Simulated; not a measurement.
# Calculated records

```json
{"subject": "1T-BiTeBr monolayer in a perpendicular field", "lattice_ang": [[4.2705, 0.0, -0.0], [-2.1352, 3.6983, 0.0], [0.0, 0.0, 21.61]], "atoms": [["Br", 0.6667, 0.3333, 0.4165], ["Bi", 1.0, 1.0, 0.5015], ["Te", 0.3333, 0.6667, 0.5835]], "method": "plane-wave DFT, PBE-D3(BJ), built-in PAW (and 1 further level or step)", "program": "unnamed code", "settings_of_one_run": "cutoff 420 eV, 12×12×1 k-mesh, smearing width 0.02585 eV, 1 layers, stack 1T-BiTeBr monolayer", "cost": "4 runs, 2.2 min in all on 2 threads of Arm Neoverse V2, shared host (the runs of this entry)", "notes": "The program’s warnings: xc potential rough in thin density. Semilocal functionals give gaps that are too small, and excitons are not included. Spin-orbit coupling is left out, which matters for the bands of elements this heavy.", "results": {"gap_without_field": "1.73 eV", "ionisation_energy_upper_face": "5.71 eV", "electron_affinity_upper_face": "3.98 eV", "step_between_the_vacuum_levels": "-0.791 eV", "equivalent_conductor_thickness_atoms_held": "5.62 Å"}}
```

[Logs are printed without paths, hosts, clocks, repeated set-up lines and the standing remarks that a program may print on its own settings, such as how far it seeks lower states.]

[Hosts, paths, dates, database ids (printed as entryN), source tags and the programs' standing remarks are cut or masked in the printed files.]

[Maps of the electrostatic potential energy from the program leave out the sawtooth potential of an applied field or a dipole correction, so their vacuum need not be flat; planar profiles and work functions include it.]
